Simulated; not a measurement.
Records of electronic-structure calculations.

```
! title: The Mo2NCl2 MXene monolayer under a gate
! method: plane-wave DFT, PBE-D3(BJ), built-in PAW (and 1 further level or step)
! program: unnamed code
! settings of one run: cutoff 420 eV, 42×42×1 k-mesh, Fermi-Dirac occupations, smearing width 0.05 eV, 1 layers, stack Mo2NCl2 MXene monolayer, gates one, above, added electrons 0, PAW set soft 2, distance from the layer to a gate 4 Å
! cost: 11 runs, 15 min in all on 4 threads of Arm Neoverse V1, shared host (the runs of this entry)
! notes: The program’s warnings: xc potential rough in thin density. The first relaxation ran with spin and lost its moment, and the later runs have none; other magnetic states were not tried. Spin-orbit coupling is left out, which matters for the bands of elements this heavy. The MXene’s terminations sit over the metal atoms of its far layer; the site over carbon or nitrogen, which some compounds prefer, was not run.
! gap with uncharged gates: none
! gate voltage at 6×10¹³ holes per cm²: -3.47 V
! gate voltage at 11×10¹³ electrons per cm²: +6.16 V
! total capacitance near 9×10¹³ electrons per cm²: 2.90 µF/cm²
CELL_PARAMETERS angstrom
2.96073 0.00000 0.00000
-1.48037 2.56407 0.00000
0.00000 0.00000 42.08348
ATOMIC_POSITIONS crystal
Cl 0.33333 0.66667 0.42416
Mo 0.66667 0.33333 0.46747
N 0.00000 0.00000 0.50000
Mo 0.33333 0.66667 0.53253
Cl 0.66667 0.33333 0.57584
```

[Logs are printed without paths, hosts, clocks, repeated set-up lines and the standing remarks that a program may print on its own settings, such as how far it seeks lower states.]

[Hosts, paths, dates, database ids (printed as entryN), source tags and the programs' standing remarks are cut or masked in the printed files.]

[Maps of the electrostatic potential energy from the program leave out the sawtooth potential of an applied field or a dipole correction, so their vacuum need not be flat; planar profiles and work functions include it.]
